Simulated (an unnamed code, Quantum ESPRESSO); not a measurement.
# Ag(100), 5 layers: capacitance across a vacuum gap, part 2 of 6

How does the Fermi level of Ag(100), 5 layers move as charge is added against a counter-electrode?

Quantum ESPRESSO 7.5; plane-wave DFT, PBE, GBRV ultrasoft pseudopotentials; geometry by the unnamed code with PAW datasets.

So far. Step 2 (Relaxation with the unnamed code): The relaxation lowers the energy by 2 meV an atom. Held were the atoms numbered 1, 2 and 3; the forces quoted are those on the free ones.

## Step 3: SCF with pw.x: charge -0.0251 e

ESM with bc3 puts vacuum below and a metal electrode at the cell's upper end, z = c/2, which holds the counter charge and sets the zero of potential. tot_charge counts missing electrons, so a negative value adds electrons. The energies and forces that the log prints for charged cells are not used here.

Level of this step: plane-wave DFT, PBE, GBRV ultrasoft pseudopotentials (Quantum ESPRESSO 7.5).

Contents of q0.in:

```
&control
  prefix = 'q0'
  outdir = './out'
  pseudo_dir = './pseudo'
  calculation = 'scf'
  tprnfor = .true.
/
&system
  ibrav = 0
  nat = 5
  ntyp = 1
  ecutwfc = 40
  ecutrho = 200
  occupations = 'smearing'
  smearing = 'mv'
  degauss = 0.02
  assume_isolated = 'esm'
  esm_bc = 'bc3'
  tot_charge = -0.0251
/
&electrons
  conv_thr = 1e-08
  mixing_beta = 0.4
  electron_maxstep = 120
  mixing_mode = 'local-TF'
/
ATOMIC_SPECIES
  Ag  107.8682  ag_pbe_v1.4.uspp.F.UPF
CELL_PARAMETERS angstrom
  2.89206673510000 0.00000000000000 0.00000000000000
  0.00000000000000 2.89206673510000 0.00000000000000
  0.00000000000000 0.00000000000000 23.18000000000000
ATOMIC_POSITIONS crystal
  Ag  0.000000000000 0.000000000000 -0.157043908023
  Ag  0.500000000000 0.500000000000 -0.068821302323
  Ag  0.000000000000 0.000000000000 0.019401303377
  Ag  0.500000000000 0.500000000000 0.110498445381
  Ag  -0.000000000000 0.000000000000 0.200184546505
K_POINTS automatic
  8 8 1 0 0 0
```

Launch:

```sh
$ OMP_NUM_THREADS=1 mpirun -n 4 pw.x -nk 4 -in q0.in > q0.out
```

Output:

```text
Program PWSCF v.7.5 starts
[citation notice left out]

     Parallel version (MPI & OpenMP), running on       4 processor cores
     Number of MPI processes:                 4
     Threads/MPI process:                     1

     MPI processes distributed on     1 nodes
[...]
Current dimensions of program PWSCF are:
     Max number of different atomic species (ntypx) = 10
     Max number of k-points (npk) =  40000
     Max angular momentum in pseudopotentials (lmaxx) =  4
     Message from routine setup:
     using ibrav=0 with symmetry is DISCOURAGED, use correct ibrav instead

     K-points division:     npool     =       4
     Subspace diagonalization in iterative solution of the eigenvalue problem:
     a serial algorithm will be used

     G-vector sticks info
     --------------------
     sticks:   dense  smooth     PW     G-vecs:    dense   smooth      PW
     Sum         481     377    121                62669    44649    8043

     Using Slab Decomposition

     bravais-lattice index     =            0
     lattice parameter (alat)  =       5.4652  a.u.
     unit-cell volume          =    1308.3582 (a.u.)^3
     number of atoms/cell      =            5
     number of atomic types    =            1
     number of electrons       =        95.03
     number of Kohn-Sham states=           57
     kinetic-energy cutoff     =      40.0000  Ry
     charge density cutoff     =     200.0000  Ry
     scf convergence threshold =      1.0E-08
     mixing beta               =       0.4000
     number of iterations used =            8  local-TF  mixing
     Exchange-correlation=  SLA  PW   PBX  PBC
                           (   1   4   3   4   0   0   0)

     Effective Screening Medium Method
     =================================
     Boundary Conditions: Vacuum-Slab-Metal
     total charge in unit cell        =  -0.0251
     grid points for fit at edges     =        4

     celldm(1)=   5.465214  celldm(2)=   0.000000  celldm(3)=   0.000000
     celldm(4)=   0.000000  celldm(5)=   0.000000  celldm(6)=   0.000000

     crystal axes: (cart. coord. in units of alat)
               a(1) = (   1.000000   0.000000   0.000000 )
               a(2) = (   0.000000   1.000000   0.000000 )
               a(3) = (   0.000000   0.000000   8.015029 )

     reciprocal axes: (cart. coord. in units 2 pi/alat)
               b(1) = (  1.000000  0.000000  0.000000 )
               b(2) = (  0.000000  1.000000  0.000000 )
               b(3) = (  0.000000  0.000000  0.124766 )

     PseudoPot. # 1 for Ag read from file:
     ./pseudo/ag_pbe_v1.4.uspp.F.UPF
     Pseudo is Ultrasoft + core correction, Zval = 19.0
     Generated by new atomic code, or converted to UPF format
     Using radial grid of  887 points,  6 beta functions with:
                l(1) =   0
                l(2) =   0
                l(3) =   1
                l(4) =   1
                l(5) =   2
                l(6) =   2
     Q(r) pseudized with  6 coefficients,  rinner =    1.300   1.300   1.300
                                                       1.300   1.300

     atomic species   valence    mass     pseudopotential
     Ag               19.00   107.86820     Ag( 1.00)

      8 Sym. Ops. (no inversion) found

   Cartesian axes

     site n.     atom                  positions (alat units)
         1        Ag     tau(   1) = (   0.0000000   0.0000000  -1.2587115  )
         2        Ag     tau(   2) = (   0.5000000   0.5000000  -0.5516048  )
         3        Ag     tau(   3) = (   0.0000000   0.0000000   0.1555020  )
         4        Ag     tau(   4) = (   0.5000000   0.5000000   0.8856483  )
         5        Ag     tau(   5) = (   0.0000000   0.0000000   1.6044850  )

     number of k points=    15  Marzari-Vanderbilt smearing, width (Ry)=  0.0200
                       cart. coord. in units 2pi/alat
        k(    1) = (   0.0000000   0.0000000   0.0000000), wk =   0.0312500
        k(    2) = (   0.0000000   0.1250000   0.0000000), wk =   0.1250000
        k(    3) = (   0.0000000   0.2500000   0.0000000), wk =   0.1250000
        k(    4) = (   0.0000000   0.3750000   0.0000000), wk =   0.1250000
        k(    5) = (   0.0000000  -0.5000000   0.0000000), wk =   0.0625000
        k(    6) = (   0.1250000   0.1250000   0.0000000), wk =   0.1250000
        k(    7) = (   0.1250000   0.2500000   0.0000000), wk =   0.2500000
        k(    8) = (   0.1250000   0.3750000   0.0000000), wk =   0.2500000
        k(    9) = (   0.1250000  -0.5000000   0.0000000), wk =   0.1250000
        k(   10) = (   0.2500000   0.2500000   0.0000000), wk =   0.1250000
[...]
k(   15) = (  -0.5000000  -0.5000000   0.0000000), wk =   0.0312500

     Dense  grid:    62669 G-vectors     FFT dimensions: (  25,  25, 200)

     Smooth grid:    44649 G-vectors     FFT dimensions: (  24,  24, 180)

     Initial potential from superposition of free atoms

     starting charge      92.4998, renormalised to      95.0251

     negative rho (up, down):  2.911E-03 0.000E+00
     Starting wfcs are   65 randomized atomic wfcs

     Self-consistent Calculation

     iteration #  1     ecut=    40.00 Ry     beta= 0.40
     Davidson diagonalization with overlap
     c_bands:  4 eigenvalues not converged
     c_bands:  3 eigenvalues not converged
     ethr =  1.00E-02,  avg # of iterations = 14.9

     negative rho (up, down):  5.949E-02 0.000E+00

     total energy              =   -1477.16238028 Ry
     estimated scf accuracy    <      17.78786585 Ry

     iteration #  2     ecut=    40.00 Ry     beta= 0.40
[...]
negative rho (up, down):  5.560E-02 0.000E+00

[...]
total energy              =   -1478.48129852 Ry
     estimated scf accuracy    <      44.62471121 Ry

     iteration #  3     ecut=    40.00 Ry     beta= 0.40
[...]
negative rho (up, down):  6.707E-02 0.000E+00

[...]
total energy              =   -1477.96784028 Ry
     estimated scf accuracy    <       5.72957887 Ry

     iteration #  4     ecut=    40.00 Ry     beta= 0.40
[...]
negative rho (up, down):  5.930E-02 0.000E+00

[...]
total energy              =   -1478.10765099 Ry
     estimated scf accuracy    <       0.40240238 Ry

[...]
iteration # 13     ecut=    40.00 Ry     beta= 0.40
[...]
c_bands:  1 eigenvalues not converged
     c_bands:  3 eigenvalues not converged
[...]
negative rho (up, down):  9.737E-04 0.000E+00

[...]
total energy              =   -1478.04590015 Ry
     estimated scf accuracy    <       0.00372666 Ry

     iteration # 14     ecut=    40.00 Ry     beta= 0.40
[...]
negative rho (up, down):  6.142E-04 0.000E+00

[...]
total energy              =   -1478.05581340 Ry
     estimated scf accuracy    <       0.00299666 Ry

[...]
iteration # 31     ecut=    40.00 Ry     beta= 0.40
[...]
negative rho (up, down):  2.082E-03 0.000E+00

[...]
total energy              =   -1478.04825857 Ry
     estimated scf accuracy    <       0.00000987 Ry

     iteration # 32     ecut=    40.00 Ry     beta= 0.40
[...]
negative rho (up, down):  2.160E-03 0.000E+00

[...]
total energy              =   -1478.04788737 Ry
     estimated scf accuracy    <       0.00000577 Ry

     iteration # 33     ecut=    40.00 Ry     beta= 0.40
[...]
negative rho (up, down):  2.189E-03 0.000E+00

[...]
total energy              =   -1478.04729714 Ry
     estimated scf accuracy    <       0.00000069 Ry

     iteration # 34     ecut=    40.00 Ry     beta= 0.40
[...]
negative rho (up, down):  2.155E-03 0.000E+00

[...]
total energy              =   -1478.04720233 Ry
     estimated scf accuracy    <       0.00000059 Ry

     iteration # 35     ecut=    40.00 Ry     beta= 0.40
[...]
negative rho (up, down):  2.163E-03 0.000E+00

[...]
total energy              =   -1478.04727495 Ry
     estimated scf accuracy    <       0.00000021 Ry

     iteration # 36     ecut=    40.00 Ry     beta= 0.40
[...]
negative rho (up, down):  2.174E-03 0.000E+00

[...]
total energy              =   -1478.04730335 Ry
     estimated scf accuracy    <       0.00000012 Ry

     iteration # 37     ecut=    40.00 Ry     beta= 0.40
[...]
negative rho (up, down):  2.168E-03 0.000E+00

[...]
total energy              =   -1478.04724996 Ry
     estimated scf accuracy    <       0.00000001 Ry

     iteration # 38     ecut=    40.00 Ry     beta= 0.40
[...]
negative rho (up, down):  2.153E-03 0.000E+00

[...]
End of self-consistent calculation

          k = 0.0000 0.0000 0.0000 (  5681 PWs)   bands (ev):

   -93.3804 -93.3436 -93.2845 -93.1076 -93.1044 -56.8715 -56.8253 -56.8172
   -56.8172 -56.7801 -56.7801 -56.7405 -56.7074 -56.7074 -56.5719 -56.5676
   -56.5477 -56.5477 -56.5464 -56.5464  -8.7117  -7.8740  -7.5722  -7.4758
    -7.1985  -7.1797  -7.0005  -6.7627  -6.4369  -6.2275  -5.9535  -5.9535
    -5.5980  -5.5980  -5.3855  -5.2246  -5.0499  -5.0499  -5.0068  -5.0062
    -4.8476  -4.5780  -4.5628  -4.5628  -4.4132  -4.3472  -4.2332  -4.2332
    -3.3537  -1.3643  -0.1889   0.7547   2.3672   2.9804   4.7497   5.8239
     8.0612

          k = 0.0000 0.1250 0.0000 (  5623 PWs)   bands (ev):

   -93.3795 -93.3427 -93.2838 -93.1068 -93.1035 -56.8688 -56.8338 -56.8216
   -56.8157 -56.7939 -56.7787 -56.7390 -56.7181 -56.7068 -56.5710 -56.5667
   -56.5593 -56.5581 -56.5467 -56.5454  -8.4088  -7.6402  -7.4448  -7.2867
    -7.1244  -6.9447  -6.9062  -6.5460  -6.3279  -6.1175  -6.0134  -5.9039
    -5.8261  -5.6285  -5.4958  -5.2537  -5.2091  -5.1157  -5.1063  -5.0649
    -4.8208  -4.7738  -4.6709  -4.5270  -4.5005  -4.3662  -4.3474  -4.2236
    -2.8151  -0.8864   0.4006   1.0644   2.6750   3.2444   5.0411   6.0066
     7.7072

          k = 0.0000 0.2500 0.0000 (  5611 PWs)   bands (ev):

   -93.3773 -93.3405 -93.2820 -93.1048 -93.1016 -56.8677 -56.8613 -56.8255
   -56.8212 -56.8123 -56.7755 -56.7424 -56.7398 -56.7058 -56.5881 -56.5869
   -56.5690 -56.5646 -56.5446 -56.5434  -7.7062  -7.4027  -7.2324  -6.9857
    -6.9398  -6.7327  -6.4201  -6.1092  -6.0659  -5.8984  -5.8754  -5.8193
    -5.7406  -5.6529  -5.5431  -5.5141  -5.4855  -5.3364  -5.3205  -4.9906
    -4.9212  -4.9169  -4.8362  -4.6950  -4.5211  -4.3290  -4.3035  -3.6755
    -1.7964   0.2352   1.6346   2.0716   3.6007   4.0265   4.3188   5.3120
     5.9411

          k = 0.0000 0.3750 0.0000 (  5575 PWs)   bands (ev):

   -93.3751 -93.3384 -93.2803 -93.1028 -93.0996 -56.8963 -56.8645 -56.8543
   -56.8202 -56.8088 -56.7721 -56.7609 -56.7439 -56.7049 -56.6160 -56.6149
   -56.5674 -56.5629 -56.5425 -56.5413  -7.4552  -7.4262  -7.1127  -6.9490
    -6.7179  -6.3224  -6.2577  -6.1633  -6.0983  -5.9442  -5.9118  -5.8909
    -5.8212  -5.5924  -5.5740  -5.4476  -5.3039  -5.1937  -5.0116  -4.7180
    -4.6806  -4.6786  -4.5502  -4.4064  -4.3684  -3.8785  -3.7890  -2.4894
    -0.5880   0.8732   1.8337   2.0755   3.1533   3.7472   3.8057   4.9387
     5.3361

          k = 0.0000-0.5000 0.0000 (  5588 PWs)   bands (ev):

   -93.3742 -93.3375 -93.2795 -93.1020 -93.0988 -56.9088 -56.8691 -56.8648
   -56.8190 -56.8074 -56.7707 -56.7667 -56.7464 -56.7047 -56.6274 -56.6263
   -56.5669 -56.5623 -56.5417 -56.5406  -7.5027  -7.4896  -7.0535  -7.0037
    -6.4832  -6.2787  -6.2665  -6.1850  -6.1391  -6.1120  -5.9949  -5.9515
    -5.7002  -5.6996  -5.5955  -5.3153  -5.2929  -4.9700  -4.9115  -4.7114
    -4.6064  -4.6029  -4.4335  -4.3938  -4.3926  -1.8284  -1.8115  -1.7486
    -1.2806  -1.1853   1.2806   1.5917   3.1406   3.7873   4.7652   5.1541
     5.3102

          k = 0.1250 0.1250 0.0000 (  5628 PWs)   bands (ev):

   -93.3786 -93.3418 -93.2831 -93.1060 -93.1027 -56.8663 -56.8339 -56.8289
   -56.8197 -56.7934 -56.7917 -56.7382 -56.7178 -56.7177 -56.5702 -56.5659
   -56.5586 -56.5585 -56.5574 -56.5573  -8.1115  -7.3735  -7.2414  -7.1841
    -6.9506  -6.8271  -6.5977  -6.5964  -6.3634  -6.0145  -6.0063  -5.9523
    -5.8197  -5.6611  -5.6505  -5.3921  -5.3296  -5.2502  -5.1184  -5.1081
    -4.9173  -4.9011  -4.6271  -4.6026  -4.6011  -4.5699  -4.2477  -3.9075
    -2.3768  -0.4576   0.8787   1.3873   2.9846   3.5058   5.3331   6.1936
     8.1248

[...]
the Fermi energy is    -1.4051 ev

!    total energy              =   -1478.04732132 Ry
     estimated scf accuracy    <          9.9E-09 Ry
     smearing contrib. (-TS)   =       0.00020844 Ry
     internal energy E=F+TS    =   -1478.04752977 Ry

     The total energy is F=E-TS. E is the sum of the following terms:
     one-electron contribution = -135621.48680700 Ry
     hartree contribution      =   67794.49203955 Ry
     xc contribution           =    -144.83694652 Ry
     ewald contribution        =   66493.78418420 Ry

     convergence has been achieved in  38 iterations

     negative rho (up, down):  2.153E-03 0.000E+00

     Forces acting on atoms (cartesian axes, Ry/au):

     atom    1 type  1   force =     0.00000000    0.00000000   -0.00445027
     atom    2 type  1   force =     0.00000000    0.00000000   -0.00375772
     atom    3 type  1   force =     0.00000000    0.00000000    0.00791986
     atom    4 type  1   force =     0.00000000    0.00000000   -0.00024588
     atom    5 type  1   force =     0.00000000    0.00000000    0.00084735

     Total force =     0.009871     Total SCF correction =     0.001021
     SCF correction compared to forces is large: reduce conv_thr to get better values

[...]
=------------------------------------------------------------------------------=
   JOB DONE.
=------------------------------------------------------------------------------=
[...]
```

Read from the output:

| Item | Value |
| --- | --- |
| Fermi energy | -1.405 eV |
| vacuum line at the lower end of the cell, over the Fermi level | 4.276 eV |
| slope of the potential above | -0.5434 eV/Å |
| vacuum line at the upper end of the cell, over the Fermi level | 1.404 eV |

Electrostatic potential energy of an electron; zero at the Fermi level. Potential energy, planar mean against z:

```csv
z (Å),"potential energy, planar mean (eV)"
-11.5,4.28
-11.0,4.28
-10.5,4.28
-10.0,4.28
-9.5,4.28
-9.0,4.28
-8.5,4.28
-8.0,4.28
-7.5,4.27
-7.0,4.27
-6.5,4.25
-6.0,4.18
-5.5,3.94
-5.0,3.10
-4.5,-0.229
-4.0,-12.1
-3.5,-17.6
-3.0,-4.58
-2.5,-1.20
-2.0,-11.0
-1.5,-18.5
-1.0,-5.70
-0.5,-0.917
0.0,-9.42
0.5,-18.7
1.0,-6.58
1.5,-0.269
2.0,-6.35
2.5,-18.7
3.0,-9.77
3.5,-0.826
4.0,-4.49
4.5,-17.7
5.0,-11.9
5.5,-0.265
6.0,3.01
6.5,3.72
7.0,3.74
7.5,3.57
8.0,3.34
8.5,3.08
9.0,2.81
9.5,2.54
10.0,2.27
10.5,2.00
11.0,1.72
```

Routines nest. By routine:

```csv
routine,calls
PWSCF,1
electrons,1
c_bands,38
cegterg,152
h_psi,882
fftw,53344
vloc_psi,882
sum_band,38
mix_rho,38
calbec,1050
ffts,4604
h_psi:calbec,882
add_vuspsi,882
s_psi,882
```

The run needed 38 iterations to bring the estimated error under 1e-08 Ry.

Inside the slab this potential holds the local part of the pseudopotentials, which can be repulsive at the nuclei; only its value in the vacuum has a meaning of its own.

Gauss's law asks for a slope of 180.95 q/A = -0.543 eV/Å in the gap; the run gives -0.543.

## Step 4: Self-consistent run: charge -0.0125 e

The charge is stepped; where the run before has converged, its density is the start.

q1.in is the input of step 3 with these lines changed:

```diff
@@ -1,3 +1,3 @@
 &control
-  prefix = 'q0'
+  prefix = 'q1'
   outdir = './out'
@@ -18,3 +18,3 @@
   esm_bc = 'bc3'
-  tot_charge = -0.0251
+  tot_charge = -0.0125
 /
@@ -25,2 +25,3 @@
   mixing_mode = 'local-TF'
+  startingpot = 'file'
 /
```

Launch:

```sh
$ cp -r out/q0.save out/q1.save
$ OMP_NUM_THREADS=1 mpirun -n 4 pw.x -nk 4 -in q1.in > q1.out
```

Output:

```text
[banner, memory and clock lines left out]
Program PWSCF v.7.5 starts
[...]
Message from routine setup:
[...]
number of electrons       =        95.01
     number of Kohn-Sham states=           57
     kinetic-energy cutoff     =      40.0000  Ry
     charge density cutoff     =     200.0000  Ry
[...]
number of k points=    15  Marzari-Vanderbilt smearing, width (Ry)=  0.0200
[...]
Dense  grid:    62669 G-vectors     FFT dimensions: (  25,  25, 200)
[...]
The initial density is read from file :
[...]
negative rho (up, down):  2.153E-03 0.000E+00
     Starting wfcs are   65 randomized atomic wfcs
[...]
negative rho (up, down):  2.053E-03 0.000E+00
[...]
estimated scf accuracy    <       0.26816437 Ry
[...]
negative rho (up, down):  2.478E-03 0.000E+00
[...]
estimated scf accuracy    <       0.15458849 Ry
[...]
negative rho (up, down):  1.613E-03 0.000E+00
[...]
estimated scf accuracy    <       0.00346337 Ry
[...]
negative rho (up, down):  1.243E-03 0.000E+00
[...]
estimated scf accuracy    <       0.00133827 Ry
[...]
negative rho (up, down):  1.193E-03 0.000E+00
[...]
estimated scf accuracy    <       0.00090741 Ry
[...]
negative rho (up, down):  1.085E-03 0.000E+00
[...]
estimated scf accuracy    <       0.00074002 Ry
[...]
negative rho (up, down):  1.109E-03 0.000E+00
[...]
estimated scf accuracy    <       0.00019642 Ry
[...]
negative rho (up, down):  1.171E-03 0.000E+00
[...]
estimated scf accuracy    <       0.00006858 Ry
[...]
negative rho (up, down):  1.345E-03 0.000E+00
[...]
estimated scf accuracy    <       0.00003508 Ry
[...]
negative rho (up, down):  1.684E-03 0.000E+00
[...]
estimated scf accuracy    <       0.00001659 Ry
[...]
negative rho (up, down):  2.006E-03 0.000E+00
[...]
estimated scf accuracy    <       0.00000647 Ry
[...]
negative rho (up, down):  2.159E-03 0.000E+00
[...]
estimated scf accuracy    <       0.00000196 Ry
[...]
negative rho (up, down):  2.218E-03 0.000E+00
[...]
estimated scf accuracy    <       0.00000146 Ry
[...]
negative rho (up, down):  2.217E-03 0.000E+00
[...]
estimated scf accuracy    <       0.00000044 Ry
[...]
negative rho (up, down):  2.220E-03 0.000E+00
[...]
estimated scf accuracy    <       0.00000024 Ry
[...]
negative rho (up, down):  2.247E-03 0.000E+00
[...]
estimated scf accuracy    <       0.00000002 Ry
[...]
negative rho (up, down):  2.248E-03 0.000E+00
[...]
estimated scf accuracy    <       0.00000001 Ry
[...]
negative rho (up, down):  2.255E-03 0.000E+00
[...]
the Fermi energy is    -2.8252 ev
!    total energy              =   -1478.04520789 Ry
     estimated scf accuracy    <          6.4E-09 Ry
     smearing contrib. (-TS)   =       0.00026609 Ry
     internal energy E=F+TS    =   -1478.04547399 Ry
[...]
one-electron contribution = -135611.59207044 Ry
     hartree contribution      =   67784.59539720 Ry
     xc contribution           =    -144.83298495 Ry
     ewald contribution        =   66493.78418420 Ry
     convergence has been achieved in  18 iterations
     negative rho (up, down):  2.255E-03 0.000E+00
[...]
Total force =     0.009805     Total SCF correction =     0.001146
[...]
```

Read from the output:

* Fermi energy: -2.825 eV
* vacuum line at the lower end of the cell, over the Fermi level: 4.274 eV
* slope of the potential above: -0.2706 eV/Å
* vacuum line at the upper end of the cell, over the Fermi level: 2.825 eV

The electrode's potential over the Fermi level goes from 1.404 to 2.825 eV, the far face's from 4.276 to 4.274 eV.

(Continued in part 3 of 6.)

[Logs are printed without paths, hosts, clocks, repeated set-up lines and the standing remarks that a program may print on its own settings, such as how far it seeks lower states.]

[Hosts, paths, dates, database ids (printed as entryN), source tags and the programs' standing remarks are cut or masked in the printed files.]

[Maps of the electrostatic potential energy from the unnamed code leave out the sawtooth potential of an applied field or a dipole correction, so their vacuum need not be flat; planar profiles and work functions include it.]
